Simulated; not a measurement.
# Simulated STM of Ir(100)-c(2x2)-Pb surface alloy, part 2 of 2

What would an STM show on Ir(100)-c(2x2)-Pb surface alloy at several biases?

Plane-wave DFT, PBE, built-in PAW (the session's first sound run).

So far, work function, upper face (eV): step 2 (relaxation) 3.78.

### Step 3. Images and spectra (continued)

Band density in the ca plane at fractional y = 0.500, with atoms of Ir and Pb within 0.2 Å of it.

Ten steps, logarithmic in the rise over the least value, from '0' (0.00 Å⁻³) to '9' (0.19 Å⁻³), each cell a mean:
```
24789998521136898874211111100000000000000000
24578986323324788763212222210000000000000000
13456654456653355542222233321000000000000000
12333333688875223322112333321000000000000000
11222214798896311221102332331100000000000000
11222224788886312221112333331100000000000000
12344543578764234432222333321000000000000000
23467875345533567653222233211000000000000000
24679997422225888864211222110000000000000000
35789999620137998974211111100000000000000000
```
Columns run along c (16.0 Å, from fractional 0.29 to 0.98 of the cell), rows up along a (3.8 Å). Atoms in or near the plane, at fractional coordinates: Ir at (0.37, 0.00), Ir at (0.45, 0.50), Ir at (0.53, 0.00), Pb at (0.65, 0.50).

Band density in the ca plane at fractional y = 0.500, with atoms of Ir and Pb within 0.2 Å of it.

Values in Å⁻³, 6 rows by 16 columns, each cell a mean:
```
0.06 0.41 0.45 0.03 0.04 0.39 0.28 0.01 0.01 0.01 0.00 0.00 0.00 0.00 0.00 0.00
0.02 0.11 0.10 0.10 0.08 0.10 0.08 0.01 0.02 0.02 0.00 0.00 0.00 0.00 0.00 0.00
0.01 0.02 0.03 0.27 0.26 0.02 0.01 0.01 0.02 0.01 0.00 0.00 0.00 0.00 0.00 0.00
0.01 0.03 0.04 0.22 0.20 0.02 0.02 0.01 0.02 0.02 0.00 0.00 0.00 0.00 0.00 0.00
0.03 0.20 0.19 0.06 0.05 0.19 0.14 0.01 0.02 0.01 0.00 0.00 0.00 0.00 0.00 0.00
0.07 0.48 0.55 0.04 0.04 0.41 0.30 0.01 0.01 0.01 0.00 0.00 0.00 0.00 0.00 0.00
```
Columns run along c (16.0 Å, from fractional 0.29 to 0.98 of the cell), rows up along a (3.8 Å). Atoms in or near the plane, at fractional coordinates: Ir at (0.37, 0.00), Ir at (0.45, 0.50), Ir at (0.53, 0.00), Pb at (0.65, 0.50).

By hand: a state at energy E under a flat barrier decays with κ = 0.512 √(barrier in eV) Å⁻¹. For the window at +0.05 V the mean barrier is 3.77 − (+0.03) = 3.74 eV, so κ = 0.99 Å⁻¹ for states at the zone centre; the fit gives 1.13 Å⁻¹. It is larger, as for states with momentum along the surface, which decay faster.

Over the biases and setpoints the corrugation runs from 0.083 to 1.7 Å.

### Step 4. Varying the input

A run with a changed input: it repeats the earlier run that gave the images with kpoints.mp_grid.grid from [16, 16, 1] to [4, 4, 1]; its output block differs too.

Contents of input.yaml:

```yaml
crystal:
  lattice:
    - [3.84, 0.0, 0.0]
    - [0.0, 3.84, 0.0]
    - [0.0, 0.0, 23.14]
  atoms:
    - { symbol: Ir, position: [0.0, 0.5, 0.3673292999] }
    - { symbol: Ir, position: [0.5, 0.0, 0.3673292999] }
    - { symbol: Ir, position: [0.0, 0.0, 0.4503025065] }
    - { symbol: Ir, position: [0.5, 0.5, 0.4503025065] }
    - { symbol: Ir, position: [0.0, 0.5, 0.5328547762] }
    - { symbol: Ir, position: [0.5, 0.0, 0.5328547762] }
    - { symbol: Ir, position: [0.0, 0.0, 0.6144207725] }
    - { symbol: Pb, position: [0.5, 0.5, 0.6515143551] }
kpoints:
  mp_grid: { grid: [4, 4, 1] }
hamiltonian:
  xc: pbe
scf:
  occupations: { method: fermi_dirac, width: 0.05 }
  convergence: { dr2_threshold: 1.0e-09 }
  n_extra_bands: 18
efield:
  axis: 3
  dipole_correction: true
  ramp_position: 0.97
  ramp_width: 0.06
output:
  band_densities: [{ e_range: [-0.4, 0] }, { e_range: [0, 0.4] }]
  write_potential: true
  write_density: true
  volumetric_format: npy
```

Command:

```
$ dft run input.yaml --threads 2 --pin off --max-ram 3072MiB --backend cpu --events-out ev --progress --plain --runs-dir out
```

The job ended after 21 s (2 threads of Arm Neoverse N1, shared host; peak memory 0.65 GiB; 39 s of CPU time).

| quantity | this run | earlier run | difference |
| --- | --- | --- | --- |
| work function, upper face (eV) | 3.744 | 3.770 | -0.026 |
| work function, lower face (eV) | 5.492 | 5.459 | 0.033 |
| dipole along the normal (e·Å) | 0.1424 | 0.1377 | 0.0048 |
| decay constant at -0.4 V (Å⁻¹) | 1.064 | 1.142 | -0.078 |
| corrugation at -0.4 V, setpoint from 2.5 Å (Å) | 0.8900 | 0.5613 | 0.33 |
| decay constant at +0.4 V (Å⁻¹) | 1.076 | 1.060 | 0.016 |
| corrugation at +0.4 V, setpoint from 2.5 Å (Å) | 0.7487 | 0.8192 | -0.071 |

What moves beyond 0.01 in its unit (for the dipole 0.5 % and 5e-5 e·Å, for corrugations under 0.1 Å a tenth of their size): corrugation at -0.4 V, setpoint from 2.5 Å (+0.329 Å), decay constant at -0.4 V (-0.0785 Å⁻¹), corrugation at +0.4 V, setpoint from 2.5 Å (-0.0705 Å), dipole along the normal (+0.00478 e·Å) and work function, lower face (+0.033 eV), among others.

The change shows in the results, which are not taken further.

### Step 5. Varying the input

An input spoilt on purpose, to show how the run answers: it repeats the earlier run that gave the images with scf.mixing to algorithm: anderson, beta: 0.001, ndim: 1, and scf.max_iter set to 50; its output block differs too.

input.yaml, as its differences from that of step 4:

```diff
@@ -15,3 +15,3 @@
 kpoints:
-  mp_grid: { grid: [4, 4, 1] }
+  mp_grid: { grid: [16, 16, 1] }
 hamiltonian:
@@ -22,2 +22,4 @@
   n_extra_bands: 18
+  mixing: { algorithm: anderson, beta: 0.001, ndim: 1 }
+  max_iter: 50
 efield:
```

The job ended after 4.8 min (2 threads; peak memory 1.1 GiB).

Residual by cycle:

cycle, log10 residual and a bar from the least value:
```
        1        0.3 ##############################
        5        0.3 #############################
       10        0.3 ##########################
       14        0.3 #######################
       19        0.3 ####################
       23        0.3 #################
       28        0.3 ##############
       32        0.3 ############
       37        0.3 ########
       41        0.3 ######
       46        0.3 ###
       50        0.3
```

The run stopped without converging, so none of its numbers is a property of the system.

After 50 cycles the residual stands at 2.0, against 2.1 at cycle 26 and a least value of 2.0. The cap of 50 cycles in the input ended the loop.

The program's message: “Error: did not converge after 50 iterations: dr2 = 2.00e0 (threshold 1.00e-9), under the density mixer `anderson`; raise `scf.max_iter`, which need not help a stalled SCF, or adjust the mixing (`scf.m …”

The fault put into the input: mixing far too weak.

### Step 6. Outcome

```
work function                                                         : 3.77 eV
filled states, sample bias -0.05 V, setpoint the mean density at 4 Å  : corrugation 1.7 Å, highest over Pb
filled states, sample bias -0.4 V, setpoint the mean density at 2.5 Å : corrugation 0.56 Å, highest over Pb
filled states, sample bias -0.4 V, setpoint the mean density at 4 Å   : corrugation 0.20 Å, highest over Pb
filled states, sample bias -1.2 V, setpoint the mean density at 2.5 Å : corrugation 0.21 Å, highest over Pb
filled states, sample bias -1.2 V, setpoint the mean density at 4 Å   : corrugation 0.083 Å, highest over Ir
empty states, sample bias +0.05 V, setpoint the mean density at 2.5 Å : corrugation 0.88 Å, highest over Pb
empty states, sample bias +0.05 V, setpoint the mean density at 4 Å   : corrugation 0.42 Å, highest over Pb
empty states, sample bias +0.4 V, setpoint the mean density at 2.5 Å  : corrugation 0.82 Å, highest over Pb
empty states, sample bias +0.4 V, setpoint the mean density at 4 Å    : corrugation 0.36 Å, highest over Pb
empty states, sample bias +1.2 V, setpoint the mean density at 2.5 Å  : corrugation 0.61 Å, highest over Pb
empty states, sample bias +1.2 V, setpoint the mean density at 4 Å    : corrugation 0.33 Å, highest over Pb
```

In words: The bright spots lie over Pb or, by bias and height, over Ir in the filled states and over Pb in the empty states, with corrugations from 0.083 to 1.7 Å. Between 3 and 5 Å the density falls as exp(−2κz) with κ from 1.01 to 1.37 Å⁻¹, so the current drops by a factor of 7.5 to 16 per ångström. Windows of 0.1 eV or less hold few states of the mesh, so their images are sensitive to sampling. The Tersoff-Hamann model takes an s-wave tip and leaves out forces between tip and sample. Images nearer than 3 Å are at the edge of what it can describe. The in-plane cell was held at the value typed in, not relaxed. Spin-orbit coupling is left out, which matters for the bands of elements this heavy.

[Logs are printed without paths, hosts, clocks, repeated set-up lines and the standing remarks that a program may print on its own settings, such as how far it seeks lower states.]

[Hosts, paths, dates, database ids (printed as entryN), source tags and the programs' standing remarks are cut or masked in the printed files.]
